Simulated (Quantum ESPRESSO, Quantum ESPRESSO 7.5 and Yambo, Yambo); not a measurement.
## CdCl2 (1T monolayer): one start, several treatments of the self-energy

Wanted: the gap of CdCl2 (1T monolayer) under several approximations, with cost.

Program: Quantum ESPRESSO 7.5 and Yambo 5.3.0. Level of theory: PBE and many-body steps on it, plane waves. Results are calculated unless marked as measured.

### 1. Starting point

The cell holds 3 atoms: 1 Cd and 2 Cl. Its edges and angles: a = 3.905 Å, b = 3.905 Å, c = 15.000 Å, α = 90.0°, β = 90.0°, γ = 120.0°. Vacuum lies along c.

The structure was relaxed with PBE. The runs that relaxed it are not among those shown.

### 2. Empty states on the mesh, 6×6×1 mesh, 535 bands

This step: Quantum ESPRESSO 7.5; DFT, PBE, plane waves, norm-conserving pseudopotentials.

The sums over transitions need many empty states on a uniform mesh; this step solves for them.

File pw.in:

```
&control
  calculation = 'nscf'
  prefix = 'x'
  outdir = 'o'
  pseudo_dir = 'pseudo'
/
&system
  ibrav = 0
  nat = 3
  ntyp = 2
  ecutwfc = 94.0
  nbnd = 535
  force_symmorphic = .true.
/
&electrons
  conv_thr = 1e-9
  electron_maxstep = 80
  diago_full_acc = .true.
  diago_thr_init = 5e-6
/
ATOMIC_SPECIES
  Cd 112.41 Cd.upf
  Cl 35.45 Cl.upf
CELL_PARAMETERS angstrom
  3.9045646920 -0.0000000000 0.0000000000
  -1.9522823460 3.3814522140 0.0000000000
  0.0000000000 0.0000000000 15.0000000000
ATOMIC_POSITIONS crystal
  Cd 0.0000000000 0.0000000000 0.5000000000
  Cl 0.3333333333 0.6666666667 0.5957725174
  Cl 0.6666666667 0.3333333333 0.4042274826
K_POINTS automatic
  6 6 1 0 0 0
```

Launch:

```sh
$ OMP_NUM_THREADS=1 mpirun -n 4 pw.x -nk 4 -in pw.in > pw.out
```

Log:

```text
Program PWSCF v.7.5 starts

     This program is part of the open-source Quantum ESPRESSO suite
     for quantum simulation of materials; please cite
         "P. Giannozzi et al., J. Phys.:Condens. Matter 21 395502 (2009);
         "P. Giannozzi et al., J. Phys.:Condens. Matter 29 465901 (2017);
         "P. Giannozzi et al., J. Chem. Phys. 152 154105 (2020);
     in publications or presentations arising from this work. More details at

     Atomic positions and unit cell read from directory:
     o/x.save/

     Message from routine setup:
[...]
24.8682  25.4252  25.6410  25.8169  26.0554  26.3578  26.4900  26.6756
     [... 55 further rows ...]
   106.7045 106.8058 106.9218 107.0613 107.1899 107.3048 107.3137 107.5261
   107.6805 107.7393 107.9835 108.3772 108.4217 108.4805 108.7008

          k = 0.0000-0.5774 0.0000 ( 20568 PWs)   bands (ev):

     [... further k-points ...]

     highest occupied, lowest unoccupied level (ev):    -3.5898    0.3137

     XML data file, pseudopotentials, collected wavefunctions

=------------------------------------------------------------------------------=
   JOB DONE.
=------------------------------------------------------------------------------=
```

The job ended after 6.2 min (4 MPI ranks of Arm Neoverse V2, shared host; peak memory 3.9 GiB; 25 min of CPU time).

This step gave:

```
gap                                                           : 3.904 eV
k of the valence top                                          : 0, 0, 0
k of the conduction bottom                                    : 0, 0, 0
least direct gap                                              : 3.904 eV
k points computed                                             : 7
lowest point of the top converged band, above the valence top : 111.2528 eV
```

On this mesh the gap is 3.904 eV.

The density comes from a self-consistent run that is not shown.

### 3. Conversion and set-up

This step: Yambo 5.3.0; conversion and set-up on PBE, plane waves, norm-conserving pseudopotentials.

The states are converted to the many-body program's format and the q mesh is built.

Launch:

```sh
$ (cd o/x.save; p2y > p2y.log; mv SAVE ../..); yambo > setup.log
```

Log:

```text
 Yambo, version 5.3.0

 [02] CORE Variables Setup
 =========================

  [02.01] Unit cells
  ==================

  Cell kind             :  HCP
  Atoms in the cell     :  Cd  Cl
  number of Cd atoms    :  1
  number of Cl atoms    :  2

  List of atomic masses
  Mass of Cd    :  112.4100
  Mass of Cl    :  35.45000

  List of atomic coordinates    : [cc]
  Cd1       :   0.00000   0.00000  14.17295  order 1
  Cl1       : -0.36893E-09   4.2600       16.888      order 2
  Cl2       :   3.68928   2.13001  11.45819  order 3

[...]
BZ  Q-points                                      :   36

 K/Q-points units:
 rlu = crystal or reduced units; cc = cartesian coordinates; iku = interal k-units

 Q [1]          [rlu]:  0.000000  0.000000  0.000000
 Q [2]          [rlu]: -0.28580E-17  0.16667       0.0000
 Q [3]          [rlu]: -0.57161E-17  0.33333       0.0000
 Q [4]          [rlu]:  0.85741E-17 -0.50000       0.0000
 Q [5]          [rlu]:  0.166667  0.166667  0.000000
 Q [6]          [rlu]:  0.166667  0.333333  0.000000
 Q [7]          [rlu]:  0.333333  0.333333  0.000000

  [03.01] X indexes
  =================

   [03.01.01] Sigma indexes
   ========================

 [06] Game Over & Game summary
```

### 4. G0W0, Godby-Needs plasmon pole

G0W0 replaces the xc potential by the self-energy, built once from these orbitals. Only a window of levels is corrected, while the sums run over the empty bands that the input names.

This step: G0W0 on PBE, plane waves, norm-conserving pseudopotentials.

File gw2.in:

```
HF_and_locXC
gw0
dyson
ppa
em1d
rim_cut
rim_w
RandQpts= 3000000
RandGvec= 100 RL
CUTGeo= "slab z"
RandGvecW= 9 RL
EXXRLvcs= 94 Ry
VXCRLvcs= 376 Ry
Chimod= "HARTREE"
% BndsRnXp
 1 | 258 |
%
NGsBlkXp= 13 Ry
% LongDrXp
 1 | 1 | 0 |
%
% GbndRnge
 1 | 258 |
%
DysSolver= "n"
ExtendOut
PPAPntXp= 27.21138 eV
% QPkrange
 1 | 1 | 16 | 19 |
%
```

Launch:

```sh
$ OMP_NUM_THREADS=1 mpirun -n 4 yambo -F gw2.in -J gw2 -C gw2 > gw2.log
```

Log:

```text
 Yambo, version 5.3.0

 [02] CORE Variables Setup
 =========================

  [... cell, symmetries and grids as in the set-up ...]

  [02.05] Energies & Occupations
  ==============================

  [X] === General ===
  [X] Electronic Temperature                        :  0.000000  0.000000 [eV K]
  [X] Bosonic    Temperature                        :  0.000000  0.000000 [eV K]
  [X] Finite Temperature mode                       : no
  [X] El. density                                   :  0.17168E+24 [cm-3]
  [X] Fermi Level                                   : -3.589773 [eV]

  [X] === Gaps and Widths ===
  [X] Conduction Band Min                           :  3.903520 [eV]
  [X] Valence Band Max                              :  0.000000 [eV]
  [X] Filled Bands                                  :  17
  [X] Empty Bands                                   :    18   535
  [X] Direct Gap                                    :  3.903520 [eV]
  [X] Direct Gap localized at k                     :  1
  [X] Indirect Gap                                  :  3.903520 [eV]
  [X] Indirect Gap between kpts                     :  1  1
  [X] Last valence band width                       :  0.215208 [eV]
  [X] 1st conduction band width                     :  1.400681 [eV]

 [03] Transferred momenta grid and indexing
 ==========================================

 IBZ Q-points                                      :   7
 BZ  Q-points                                      :   36

 K/Q-points units:
 rlu = crystal or reduced units; cc = cartesian coordinates; iku = interal k-units

 Q [1]          [rlu]:  0.000000  0.000000  0.000000
 Q [2]          [rlu]: -0.28580E-17  0.16667       0.0000
 Q [3]          [rlu]: -0.57161E-17  0.33333       0.0000
 Q [4]          [rlu]:  0.85741E-17 -0.50000       0.0000
 Q [5]          [rlu]:  0.166667  0.166667  0.000000
 Q [6]          [rlu]:  0.166667  0.333333  0.000000
 Q [7]          [rlu]:  0.333333  0.333333  0.000000

 [04] Coloumb potential Random Integration (RIM)
 ===============================================

 Performing RIM of v_slab

  [04.01] RIM initialization
  ==========================

  * Diagonal components only detected *

  8 x (sBL volume)        :  0.041244 [a.u.]
  sBZ random points       :  3000000
  Points outside the sBZ  :  24000829
  RL volume               :  0.185599 [a.u.]
  Integrated volume       :  0.185593 [a.u.]

  [04.02] RIM integrals
  =====================

  Gamma point sphere radius             :  0.038480 [a.u.]
  Points outside the sphere             :  2398884
  [Int_sBZ(q=0) 1/q^2]*(Vol_sBZ)^(-1/3) =:  7.481119
                                 should be <:  7.795600

  Summary of Coulomb integrals for non-metallic bands |Q|[au] RIM/Bare

  Q [1] 0.100000E-4 0.959659 * Q [2] 0.163880 0.993965
  Q [5] 0.283849 1.023605 * Q [3] 0.327760 1.022740
  Q [6] 0.433586 1.017396 * Q [4] 0.491641 1.014567
  Q [7] 0.567698 1.011260
  Non-periodic chartesian directions : none
  Optical renormalization            :  28.34589 [au]
  Polarizability dimension           : length

 [05] Coloumb potential CutOffslab
 =================================

 Cut directionsZ
 Slab Cutoff:Z
 Symmetry test passed : yes

 [WARNING] [Xp] User bands 1-258 break level degeneracy

 [06] Dipoles
 ============

  [06.01] Setup: observables and procedures
  =========================================

  [WARNING] [x,Vnl] slows the Dipoles computation. To neglect it rename the ns.kb_pp file

 [07] Dynamic Dielectric Matrix (PPA)
 ====================================

 [WR./gw2//ndb.pp]---------------------------------------------------------------
  Brillouin Zone Q/K grids (IBZ/BZ)                :    7   36    7   36
  RL vectors                                       :  24237 [WF]
  Coulomb cutoff potential                         : slab z
  Electronic Temperature                           :  0.000000 [K]
  Bosonic    Temperature                           :  0.000000 [K]
  PPA    diel. fun.  energies                      : Perdew, Burke & Ernzerhof(X)+Perdew, Burke & Ernzerhof(C)
  wavefunctions                                    : Perdew, Burke & Ernzerhof(X)+Perdew, Burke & Ernzerhof(C)
  Global Gauge                                     : length
  X matrix size                                    :  1095
  X band range                                     :    1  258
  X e/h energy range                               : -1.000000 -1.000000 [eV]
  X Time ordering                                  : R
  X Hxc Kernel                                     : HARTREE
  X Drude frequency                                :  0.000000  0.000000
  X poles                                          :  100.0000 [o/o]
  RL vectors in the sum                            :  24237
  [r,Vnl] included                                 : yes
  Field direction                                  :  0.707107E-5  0.707107E-5   0.00000
  BZ energy Double Grid                            : no
  BZ energy DbGd points                            : 0
  BZ Q point size factor                           : -1.000000
  X Optical Averaged directions                    : none

 [08] Local Exchange-Correlation + Non-Local Fock
 ================================================

 [VXC] Plane waves :  164551
 [EXS] Plane waves :  20607

 QP @ state[ 1 ] K range:  1  1
 QP @ state[ 1 ] b range:  16  19

 [xc] Functional : Perdew, Burke & Ernzerhof(X)+Perdew, Burke & Ernzerhof(C)
 [xc] LIBXC used to calculate xc functional
  PP Number of Atomic Species                      :  2
  NLCC RL compoments                               :  164551
  PP Number of Atomic Species                      :  2
  NLCC RL compoments                               :  164551

 [xc] E_xc :  -21.15712 [Ha]
      E_xc :  -42.31423 [Ry]

  Local XC kind (lXC) : Perdew, Burke & Ernzerhof(X)+Perdew, Burke & Ernzerhof(C)
  Non-Local XC kind (nlXC) : Hartree-Fock

  Corrections @ K [1] :  [eV]
 <16|nlXC|16> = -20.33691  0.27132E-17 <16|lXC|16> = -16.08503 -0.37763E-15
 <17|nlXC|17> = -20.33690 -0.22233E-16 <17|lXC|17> = -16.08503 -0.40741E-34
 <18|nlXC|18> = -7.471632  0.19381E-17 <18|lXC|18> = -11.55470 -0.56645E-15
 <19|nlXC|19> = -4.500521 -0.62687E-18 <19|lXC|19> = -8.551717  0.23353E-28

 [09] Dyson equation: Newton solver
 ==================================

  [09.01] RIM-W interpolation
  ===========================

  [WARNING] RIM-W works only for 2D semiconductors with slab cutoff
  Found compatible q grid: 2D
  q_min[ 1 ]:  0.16667      0.40597E-12   0.0000     [rlu]
   0.166667  0.083333  0.000000 [iku]
  q_min[ 2 ]:  0.28580E-17  0.16667       0.0000     [rlu]
   0.28580E-17  0.16667       0.0000     [iku]
  G-vectors :   9
  G-vectors loaded:   61
  Number of interpolated frequencies:  2

  Evaluating coefficients q = 0
  Evaluating coefficients q = 0

  [09.02] RIM-W integrals
  =======================

  8 x (sBL volume)        :  0.041244 [a.u.]
  sBZ random points       :  3000000
  Points outside the sBZ  :  24000829
  RL volume               :  0.185599 [a.u.]
  Integrated volume       :  0.185593 [a.u.]

  [09.03] RIM integrals
  =====================

  Comparison between head Wc = W - v averages: < Wc > [au] RIM-W/RIM

   < -Wc [Q = 1] > 0.151572E-1 0.883732E-5 * < -Wc [Q = 2] > 0.003614 0.003487
   < -Wc [Q = 3] > 0.751013E-3 0.739785E-3 * < -Wc [Q = 4] > 0.270155E-3 0.267632E-3
   < -Wc [Q = 5] > 0.001065 0.001047 * < -Wc [Q = 6] > 0.376362E-3 0.372963E-3
   < -Wc [Q = 7] > 0.188100E-3 0.187231E-3

  Comparison between head Wc = W - v averages: < Wc > [au] RIM-W/RIM

   < -Wc [G = 1,G`=0] > 0.151572E-1 0.883732E-5 * < -Wc [G = 2,G`=0] >-0.001324 0.000000
   < -Wc [G = 3,G`=0] >-0.001324 0.000000 * < -Wc [G = 4,G`=0] > 0.207524E-4  0.00000
   < -Wc [G = 5,G`=0] > 0.207554E-4  0.00000 * < -Wc [G = 6,G`=0] > 0.777469E-4  0.00000
   < -Wc [G = 7,G`=0] > 0.777456E-4  0.00000 * < -Wc [G = 8,G`=0] >-0.192267E-4  0.00000
   < -Wc [G = 9,G`=0] >-0.192270E-4  0.00000

 [10] G0W0 (W PPA)
 =================

 [  GW  ] Bands range     :    1  258
 [GW/PPA] G damping       :  0.100000 [eV]

 QP @ state[ 1 ] K range:  1  1
 QP @ state[ 1 ] b range:  16  19

  Sc/G bands                                       :    1  258
  Sc/G damping                                     :  0.100000 ev
  Sc bands terminator                              : no
  Sx RL components                                 :  20607

  QP @ state[ 1 ] K range                          :  1  1
  QP @ state[ 1 ] b range                          :  16  19
  GF energies kind                                 : Perdew, Burke & Ernzerhof(X)+Perdew, Burke & Ernzerhof(C)
  GF WF`s kind                                     : Perdew, Burke & Ernzerhof(X)+Perdew, Burke & Ernzerhof(C)
  Xs energies kind                                 : Perdew, Burke & Ernzerhof(X)+Perdew, Burke & Ernzerhof(C)
  Xs WF`s kind                                     : Perdew, Burke & Ernzerhof(X)+Perdew, Burke & Ernzerhof(C)

 [14] Game Over & Game summary
```

Numbers from this step:

```
G0W0 gap on the points computed              : 6.699 eV
starting gap on the mesh                     : 3.904 eV
k of the valence top                         : 0, 0, 0
k of the conduction bottom                   : 0, 0, 0
least direct G0W0 gap on the computed points : 6.699 eV
Z at the valence top                         : 0.8020
Z at the conduction bottom                   : 0.8455
```

The gap on the mesh goes from 3.90 eV to 6.70 eV, a correction of +2.80 eV.

[end of part 1 of 2]

[Paths, hosts, dates, memory and timing lines, banners, echoed tables and standing remarks are left out of the program output.]

[Logs are printed without paths, hosts, clocks, repeated set-up lines and the standing remarks that a program may print on its own settings, such as how far it seeks lower states.]

[Runs of the session that timed out or met a known fault of the program may be left out.]

[Hosts, paths, dates, database ids (printed as entryN), source tags and the programs' standing remarks are cut or masked in the printed files.]
